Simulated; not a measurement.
# λ, α²F and ρ(T) of LaC2 (I4/mmm), part 2 of 3

How good a conductor is LaC2 (I4/mmm) when only phonons scatter, and how much computing does the answer need?

DFT PBEsol, scalar-relativistic, plane waves, PAW; PAW set soft_1.

So far. Step 3 (Relaxing cell and atoms): The largest force is now 0.0018 eV/Å and the largest stress component 0.0037 GPa. Step 4 (Relaxing tightly for phonons): The largest force is now 5.5e-5 eV/Å and the largest stress component 0.0074 GPa, small enough for phonons. The relaxed cell has a = 3.892, c = 6.530 Å (conventional setting).

## 5. Coupling and resistivity: q 3×3×3, k 9×9×9, scattering 12×12×12

Phonons, couplings and the Boltzmann equation in one run.

File input.yaml:

```yaml
crystal:
  lattice:
    - [-1.9459221729, 1.9459221729, 3.264841067]
    - [1.9459221729, -1.9459221729, 3.264841067]
    - [1.9459221729, 1.9459221729, -3.264841067]
  atoms:
    - { symbol: La, position: [0.0, 0.0, 0.0] }
    - { symbol: C, position: [0.4009557731, 0.4009557731, 0.0] }
    - { symbol: C, position: [0.5990442269, 0.5990442269, 0.0] }
kpoints:
  mp_grid: { grid: [9, 9, 9] }
hamiltonian:
  xc: pbesol
  pseudopotentials: { kind: paw, paw: { folder: soft_1 }, xc_functional: pbe }
scf:
  occupations: { method: methfessel_paxton, width: 0.2 }
output:
  eigenvalues: true
phonons:
  method: dfpt
  qmesh: [3, 3, 3]
  temperatures: { t_max: 1000, t_step: 50 }
  qpath:
    path:
      - [0.0, 0.0, 0.0]
      - [0.0, 0.0, 0.5]
      - [0.25, 0.25, 0.25]
      - [0.0, 0.5, 0.0]
      - [0.0, 0.0, 0.0]
      - [0.5, 0.5, -0.5]
    npoints: 6
  electrical_resistivity:
    mesh: [12, 12, 12]
    temperatures: [20.0, 50.0, 80.0, 100.0, 150.0, 200.0, 273.0, 300.0, 400.0, 500.0, 600.0, 800.0]
  superconductivity: { mesh: [12, 12, 12] }
```

Command:

```
dft run input.yaml --threads 16 --pin off --max-ram 92160MiB --backend cuda --events-out ev --progress --plain --runs-dir out --max-vram 78GiB
```

Numbers of over 12 decimals in the logs are rounded to 6 here.

What it wrote:

```text
[...]
Crystal: 3 atoms, lattice volume = 49.451 Å³
Basis set: ecut = 420 eV, 967 PW (Γ), exchange–correlation on 60×60×60 points (8 copies of the dense FFT grid, shifted against one another)
Bands: 14, of which v1, the nominal top of the filled ones, is band 10 counted from 1 (9 counted from 0)
Symmetry: 16 space group operations
k-points: 75 of 729
[...]
SCF iter   1: F=—  HF=-6655.942580 eV  |F-HF|=—  |Δ(HF+E_count)|=         —  Δρ=6.93e-2  dr2=2.30e0  ethr=3.10e-3  ⟨swp⟩=4.1  Hψ=4605  notcnv=0
[...]
SCF iter   2: F=—  HF=-6655.392699 eV  |F-HF|=—  |Δ(HF+E_count)|=   5.50e-1  S|Δr|=    0.00e0  Δρ=3.51e-2  dr2=5.03e-1  ethr=3.10e-3  ⟨swp⟩=2.1  Hψ=2397  notcnv=0
[...]
SCF iter  10: F=-6655.230490 eV  HF=-6655.230490 eV  |F-HF|=5.46e-12  |Δ(HF+E_count)|=  6.37e-12  S|Δr|=    0.00e0  Δρ=1.28e-7  dr2=9.70e-12  ethr=1.00e-12  ⟨swp⟩=5.8  Hψ=7173  notcnv=0
SCF 1 converged in 10 iterations: F = -6655.230490 eV  dr2 = 9.70e-12
[...]
phonons: the bands overlap, so this run is a metal and interpolates without the dipole-dipole term. If the crystal is really an insulator or semiconductor, its LO-TO splitting is missing
[...]
NSCF: frozen V_eff on 75 k-points, pencils in batches of 32, up to order 56
[...]
NSCF: frozen V_eff on 75 k-points
[...]
DFPT response loops at q = (0, 0, 0) (fractional): preconditioner auto → Kerker (q_TF=auto, 2.326 Å⁻¹) (partly filled bands, converged f_vac=0.000); β = 1.00, the filter's whole step (`scf.mixing.beta` (0.50) is not read by the response loops under this deck's `scf.mixing.preconditioner`; to damp them name `kerker` or `kerker_dos`, under which they read `scf.mixing.beta`, and type it under 1.00, their step now; both keys bind the ground state too); Anderson in place of MSR1; while a model of the screening serves, it and β = 1 on shorter waves in the place of filter and β
[...]
SCF 2 converged in 10 iterations: F = -6655.230490 eV  dr2 = 9.72e-12
[...]
SCF converged after 10 iterations
[...]
mean free path at 50 K (of a tensor a third of its trace): 218 nm by what each carries, 171 by the Fermi surface alone
  Hall coefficient in a weak field at 50 K (a third of the trace): -3.271e-10 m³/C (as a tensor it moves by 3.8 % between the two finest meshes); by each state's relaxation time: -3.109e-10 m³/C; by a constant relaxation time: -2.732e-10 m³/C
[...]
the resistivity times a path that all electrons share, by the Fermi surface of the deck's mesh alone (a third of the trace): 1.310e-15 Ω·m²
  not converged in the mesh (λ; λ_tr; the resistivity at 20 K by 91.28 %; the resistivity at 50 K by 46.42 %; the resistivity at 80 K by 40.46 %; the resistivity at 100 K by 39.04 %; the resistivity at 150 K by 37.53 %; the resistivity at 200 K by 37.05 %; the resistivity at 273 K by 37.01 %; the resistivity at 300 K by 37.08 %; the resistivity at 400 K by 37.46 %; the resistivity at 500 K by 37.67 %; the resistivity [...]
  vibrations of 27 cells: unjudged by the run; compare a larger repeat
  the changes of the potential over all sites missed a rigid shift's by 0.00 % (the site terms' by 0.00 %)
--- Superconductivity: potentials and phonons of a 3×3×3 supercell ---
           mesh         λ    ħω_log (meV)  μ* declared at (meV)
       12×12×12    0.4897          20.907               41.846
          6×6×6    0.5803          20.838               42.201
          3×3×3    0.3837          23.933               43.448
  λ by the species' shares of the modes' patterns: La 0.2505, C 0.2391
  with the Fermi level up to 205.0 meV (the hardest mode) off, states and modes as they are: density of states 0.4103 to 0.5528 /eV of one spin and cell, λ 0.3818 to 0.5251
  transition temperature on the deck's mesh (K), isotropic and anisotropic, restricted to the Fermi surface (FSR) and over the full bandwidth (FBW), and the last with the density of states resolved in a narrower window:
        μ*   McMillan   Allen–Dynes      iso. FSR      iso. FBW    aniso. FSR    aniso. FBW  narrow window
      0.08      3.630         3.730         3.137         3.136         3.577         3.584          3.586
      0.10      2.711         2.779         2.281         2.269         2.670         2.664          2.670
      0.12      1.935         1.979         1.603         1.583         1.940         1.923          1.932
      0.13      1.601         1.636         1.325         1.301         1.636         1.613          1.623
      0.14      1.304         1.331         1.084         1.057         1.368         1.341          1.352
      0.16      0.817         0.832         0.700         0.671         0.931         0.901          0.912
      0.20      0.233         0.237         0.246         0.222         0.382         0.353          0.363
  isotope coefficients −∂ln Tc/∂ln M under μ* = 0.13, the force constants as they are, of the isotropic transitions restricted to the Fermi surface and over the full bandwidth: La 0.336 and 0.337, C -0.001 and -0.000
  gaps at the Fermi level over the full bandwidth under μ* = 0.1, 0.666 K: 0.238 to 0.556 meV
[...]
not converged in the mesh (λ, the transition temperature): between neighbouring meshes, the two finest first, λ moves by 18.51 % and 33.88 % and the anisotropic transition temperature over the full bandwidth at μ* = 0.13 by 105.24 % and 87.36 %; converged means that the two finest part by at most 2.00 % and 5.00 %
  vibrations of 27 cells: unjudged by the run; compare a larger repeat
[...]
```

Elapsed: 30 s, on 1 × NVIDIA GB200 with 16 threads of Arm Neoverse V2, shared host; peak memory 3.4 GiB.

In the SCF lines HF is the Harris–Foulkes energy and dr2 the Hartree energy of the density residual, in eV; the loop may stop once dr2 is under the threshold and the program's other checks hold. Hψ counts applications of the Hamiltonian.

Numbers from this step:

```yaml
zero_point_energy: 0.2174 eV/cell
share_of_imaginary_modes_in_the_plain_interpolation_between_solved_wavevectors: 0
highest_frequency_solved_or_plainly_interpolated: 1653 cm⁻¹
debye_temperature_second_moment: 1092 K
resistivity_at_300_k: 17.21 μΩ cm, mean of the axes
coupling_constant_lambda: 0.4897
density_of_states_at_the_fermi_level: 0.5199 states/eV a spin and cell
log_mean_phonon_energy_omega_log: 20.91 meV
transport_coupling_constant_lambda_tr: 0.5224, 0.5224, 0.4662 (xx, yy, zz)
drude_plasma_energy: 5.24, 5.24, 6.269 eV (xx, yy, zz)
resistivity_times_mean_free_path: 14.62, 14.62, 10.05 × 10⁻¹⁶ Ω m² (xx, yy, zz)
second_moment_phonon_energy_omega: 41.85 meV
```

Resistivity, by row:

| T (K) | ρ_xx (μΩ cm) | ρ_yy | ρ_zz | ρ by Ziman's lowest order, mean | ρ by relaxation times, mean | within 2 % of the coarser mesh |
| --- | --- | --- | --- | --- | --- | --- |
| 20 | 0.02323 | 0.02323 | 0.01427 | 0.04928 | 0.02174 | no |
| 50 | 0.8883 | 0.8883 | 0.5511 | 0.9618 | 0.7329 | no |
| 80 | 2.545 | 2.545 | 1.577 | 2.448 | 2.054 | no |
| 100 | 3.854 | 3.854 | 2.394 | 3.642 | 3.114 | no |
| 150 | 7.644 | 7.644 | 4.765 | 7.046 | 6.208 | no |
| 200 | 11.69 | 11.69 | 7.306 | 10.63 | 9.524 | no |
| 273 | 17.54 | 17.54 | 10.98 | 15.82 | 14.31 | no |
| 300 | 19.66 | 19.66 | 12.31 | 17.71 | 16.05 | no |
| 400 | 27.37 | 27.37 | 17.18 | 24.63 | 22.37 | no |
| 500 | 34.94 | 34.94 | 21.99 | 31.45 | 28.58 | no |
| 600 | 42.41 | 42.41 | 26.76 | 38.22 | 34.7 | no |
| 800 | 57.11 | 57.11 | 36.21 | 51.63 | 46.75 | no |

The self-energy step met imaginary modes, so this run fell back to plain Fourier phonons and is not comparable with runs that kept it. By its own test the run is not converged in the mesh. λ = 0.490 and 17.2 μΩ cm at 300 K. The run's own test puts 37 % between its two finest meshes on the component of the resistivity at 300 K that moves most, so it is not converged. By the run's own test λ moves by 19 % between its two finest scattering meshes.

## 6. Resistivity: q 3×3×3, k 9×9×9, scattering 16×16×16

The next rung changes the scattering mesh, which samples the Fermi surface.

Changes to input.yaml since step 5:

```diff
@@ -32,4 +32,4 @@
   electrical_resistivity:
-    mesh: [12, 12, 12]
+    mesh: [16, 16, 16]
     temperatures: [20.0, 50.0, 80.0, 100.0, 150.0, 200.0, 273.0, 300.0, 400.0, 500.0, 600.0, 800.0]
-  superconductivity: { mesh: [12, 12, 12] }
+  superconductivity: { mesh: [16, 16, 16] }
```

What it wrote:

```text
[...]
Crystal: 3 atoms, lattice volume = 49.451 Å³
Basis set: ecut = 420 eV, 967 PW (Γ), exchange–correlation on 60×60×60 points (8 copies of the dense FFT grid, shifted against one another)
Bands: 14, of which v1, the nominal top of the filled ones, is band 10 counted from 1 (9 counted from 0)
Symmetry: 16 space group operations
k-points: 75 of 729
[...]
0.16      0.641         0.653         0.557         0.551         0.748         0.740          0.745
      0.20      0.159         0.161         0.177         0.173         0.282         0.277          0.281
[...]
not converged in the mesh (the transition temperature): between neighbouring meshes, the two finest first, λ moves by 1.32 % and 0.33 % and the anisotropic transition temperature over the full bandwidth at μ* = 0.13 by 5.18 % and 3.43 %; converged means that the two finest part by at most 2.00 % and 5.00 %
  vibrations of 27 cells: unjudged by the run; compare a larger repeat
[...]
[key lines of the parts left out:]
SCF converged after 10 iterations
```

The job ended after 41 s (1 × NVIDIA GB200 with 16 threads; peak memory 3.5 GiB; 5.5 min of CPU time).

This step gave:

```yaml
resistivity_at_300_k: 16.51 μΩ cm, mean of the axes
coupling_constant_lambda: 0.4724
density_of_states_at_the_fermi_level: 0.4975 states/eV a spin and cell
log_mean_phonon_energy_omega_log: 21.19 meV
transport_coupling_constant_lambda_tr: 0.5021, 0.5021, 0.4521 (xx, yy, zz)
drude_plasma_energy: 5.26, 5.26, 6.329 eV (xx, yy, zz)
resistivity_times_mean_free_path: 14.71, 14.71, 10.03 × 10⁻¹⁶ Ω m² (xx, yy, zz)
second_moment_phonon_energy_omega: 41.71 meV
```

Phonon-limited, linearised Boltzmann equation on a 16x16x16 mesh. The resistivity by temperature; values in μΩ cm:

| temperature (K) | along x | along z |
| --- | --- | --- |
| 20 | 0.0219 | 0.0130 |
| 50 | 0.849 | 0.520 |
| 80 | 2.44 | 1.49 |
| 100 | 3.69 | 2.27 |
| 150 | 7.33 | 4.54 |
| 200 | 11.2 | 6.97 |
| 273 | 16.8 | 10.5 |
| 300 | 18.9 | 11.8 |
| 400 | 26.3 | 16.4 |
| 500 | 33.7 | 21.1 |
| 600 | 41.0 | 25.7 |
| 800 | 55.3 | 34.9 |

The self-energy step met imaginary modes, so this run fell back to plain Fourier phonons and is not comparable with runs that kept it. By its own test the run is not converged in the mesh. λ = 0.472 and 16.5 μΩ cm at 300 K, against 0.490 and 17.2 in the run with q 3×3×3, k 9×9×9, scattering 12×12×12 (-3.5 % and -4.1 %). The run's own test puts 10 % between its two finest meshes on the component of the resistivity at 300 K that moves most, more than that change.

## 7. Resistivity: q 4×4×4, k 12×12×12, scattering 20×20×20

The next rung changes the q mesh, which sets the reach of the force constants and couplings; the k mesh of the density and its response; the scattering mesh, which samples the Fermi surface.

Changes to input.yaml since step 6:

```diff
@@ -10,3 +10,3 @@
 kpoints:
-  mp_grid: { grid: [9, 9, 9] }
+  mp_grid: { grid: [12, 12, 12] }
 hamiltonian:
@@ -20,3 +20,3 @@
   method: dfpt
-  qmesh: [3, 3, 3]
+  qmesh: [4, 4, 4]
   temperatures: { t_max: 1000, t_step: 50 }
@@ -32,4 +32,4 @@
   electrical_resistivity:
-    mesh: [16, 16, 16]
+    mesh: [20, 20, 20]
     temperatures: [20.0, 50.0, 80.0, 100.0, 150.0, 200.0, 273.0, 300.0, 400.0, 500.0, 600.0, 800.0]
-  superconductivity: { mesh: [16, 16, 16] }
+  superconductivity: { mesh: [20, 20, 20] }
```

What it wrote:

```text
[the first part of the log is left out]
SCF 2 converged in 10 iterations: F = -6655.232367 eV  dr2 = 8.30e-12
[...]
SCF converged after 10 iterations
[...]
--- Band table (eV; the first three rows and the last of 163) ---
  k-point 0: bands = ["-21.7249", "-5.2283", "-5.2283", "-5.0981", "-4.1333", "5.7000", "5.7483", "7.4387", "7.4387", "10.4653", "10.4653", "11.1238", "12.5850", "13.2522"]
  k-point 1: bands = ["-21.7154", "-5.5228", "-5.2650", "-5.1140", "-3.7937", "5.6371", "5.7685", "7.0498", "7.4050", "10.2080", "10.7656", "11.3958", "12.7214", "13.2427"]
  k-point 2: bands = ["-21.6895", "-5.9333", "-5.3638", "-5.1579", "-3.3286", "5.5211", "5.7314", "6.5560", "7.3618", "9.6603", "11.5149", "12.0393", "12.9516", "13.1122"]
  k-point 162: bands = ["-21.6538", "-5.9152", "-5.4059", "-5.4059", "-4.0501", "5.2729", "7.2678", "7.2678", "7.9623", "9.8348", "13.0167", "13.0497", "13.0772", "13.0772"]
--- Phonons (Γ-DFPT): 4 representative perturbations + reference (Σ response iterations 24) ---
  ASR residual: 5.720e-5 → 0.000e0 eV/Å²; symmetrization residual: 6.453e-13 eV/Å²
  ASR residual per site (eV/Å²): 9.00e-7 5.72e-5 5.72e-5
  Γ frequencies (cm⁻¹): 0.00 0.00 0.00 287.74 287.74 336.98 361.21 361.21 1653.11
--- Phonons (arbitrary-q DFPT): 13 irreducible q on the 4×4×4 mesh ---
  q = [0.0000, 0.0000, 0.0000] (star 1, of the zone-centre solve; hermiticity 1.98e-14, symmetrization 2.93e-15): -0.00 0.00 0.00 287.74 287.74 336.98 361.21 361.21 1653.11
  q = [0.0000, 0.0000, 0.2500] (star 4, 4 solved perturbations in 2466 linear systems a pass and spin channel, the states on 510 of 1728 k-point pairs; hermiticity 3.08e-13, symmetrization 7.02e-15): 50.26 65.65 105.76 274.97 313.24 315.56 336.01 347.08 1634.65
  q = [0.0000, 0.0000, -0.5000] (star 2, 4 solved perturbations in 1316 linear systems a pass and spin channel, the states on 280 of 1728 k-point pairs; hermiticity 3.88e-14, symmetrization 5.97e-15): 82.71 101.20 129.23 263.24 299.71 320.11 323.46 350.11 1611.44
  q = [0.0000, 0.2500, 0.0000] (star 8, 6 solved perturbations in 4680 linear systems a pass and spin channel, the states on 936 of 1728 k-point pairs; hermiticity 1.61e-12, symmetrization 2.40e-15): 65.01 91.29 94.86 287.61 291.34 347.75 356.48 364.56 1628.48
  q = [0.0000, 0.2500, 0.2500] (star 16, 6 solved perturbations in 8640 linear systems a pass and spin channel, the states on 1728 of 1728 k-point pairs; hermiticity 5.74e-13, symmetrization 4.87e-16): 102.86 105.89 118.78 280.00 295.52 338.42 352.43 360.89 1592.02
  q = [0.0000, -0.5000, 0.0000] (star 4, 6 solved perturbations in 2380 linear systems a pass and spin channel, the states on 476 of 1728 k-point pairs; hermiticity 5.90e-13, symmetrization 2.04e-15): 88.36 105.71 128.94 291.13 311.07 343.11 346.88 378.82 1584.50
  q = [0.0000, -0.5000, 0.2500] (star 8, 4 solved perturbations in 4536 linear systems a pass and spin channel, the states on 936 of 1728 k-point pairs; hermiticity 8.43e-13, symmetrization 5.36e-15): 78.89 98.68 123.26 272.57 298.28 352.70 373.55 380.11 1588.25
  q = [0.2500, 0.2500, 0.2500] (star 2, 4 solved perturbations in 1236 linear systems a pass and spin channel, the states on 262 of 1728 k-point pairs; hermiticity 1.27e-13, symmetrization 3.35e-15): 108.32 108.32 118.70 270.77 270.77 371.89 382.49 382.49 1581.46
  q = [0.2500, 0.2500, -0.2500] (star 2, 4 solved perturbations in 1392 linear systems a pass and spin channel, the states on 294 of 1728 k-point pairs; hermiticity 1.81e-12, symmetrization 6.63e-15): 38.33 38.33 126.66 277.94 277.94 369.20 369.20 372.80 1615.33
  q = [0.2500, -0.5000, -0.5000] (star 8, 6 solved perturbations in 4680 linear systems a pass and spin channel, the states on 936 of 1728 k-point pairs; hermiticity 3.40e-13, symmetrization 2.93e-15): 84.28 94.56 125.02 282.83 287.97 336.80 336.96 353.72 1586.17
  q = [0.2500, -0.2500, 0.2500] (star 4, 6 solved perturbations in 2550 linear systems a pass and spin channel, the states on 510 of 1728 k-point pairs; hermiticity 1.10e-12, symmetrization 2.11e-15): 76.00 89.55 124.07 298.89 300.85 312.25 326.98 343.04 1607.48
  q = [0.2500, -0.2500, -0.5000] (star 4, 4 solved perturbations in 2466 linear systems a pass and spin channel, the states on 510 of 1728 k-point pairs; hermiticity 1.23e-13, symmetrization 3.51e-15): 102.26 107.50 109.07 294.09 296.30 304.60 331.56 334.92 1585.76
  q = [-0.5000, -0.5000, -0.5000] (star 1, 4 solved perturbations in 769 linear systems a pass and spin channel, the states on 163 of 1728 k-point pairs; hermiticity 5.72e-13, symmetrization 3.80e-15): 84.40 84.40 115.75 286.81 286.81 302.15 302.15 304.96 1572.95
  sum rule: each row above includes the acoustic sum rule's correction from the zone centre's row sums; it moved no ω² by more than (1.14 cm⁻¹)²
  mesh force constants: q→R imaginary residual 3.78e-19; ASR residual 5.720e-5 → 0.000e0 eV/Å²; symmetrization residual 2.132e-14 eV/Å²
  interpolated dispersion: 31 rows × 9 modes
  density of states and harmonic sums: on the 20×20×24 q-mesh, interpolated from the force constants of a 4×4×4 supercell (no non-analytic term)
  largest difference from the sums on the solved wave vectors: F 1.32e-2 eV, S 1.73e-5 and C_V 4.01e-6 eV/K
  zero-point energy: 0.218036 eV/cell   skipped modes (ω ≤ 0): 3   left out of the sums: 3.47e-5 of the cell's modes: C_V's classical limit lies that fraction below 3 k_B per atom; for a crystal, a wire or a layer, F and S can be off by more, and a phonons.interpolated_qmesh denser along its periods is the remedy for the sampling
```

Run time: 47 s. Hardware: 1 × NVIDIA GB200 with 16 threads; peak memory 7 GiB.

The run ended with an error.

The program's message: “electrical resistivity: the phonon self-energy gives or leaves a mode of imaginary frequency on the scattering mesh, on its own coarse k mesh or nearer the zone's centre than that mesh's first points: …”

The self-energy step leaves a mode imaginary somewhere between the solved wavevectors, and the run stops; that can be an artefact of the interpolation at long waves.

(Part 2 of 3 ends here.)

[Logs are printed without paths, hosts, clocks, repeated set-up lines and the standing remarks that a program may print on its own settings, such as how far it seeks lower states.]

[Hosts, paths, dates, database ids (printed as entryN), source tags and the programs' standing remarks are cut or masked in the printed files.]
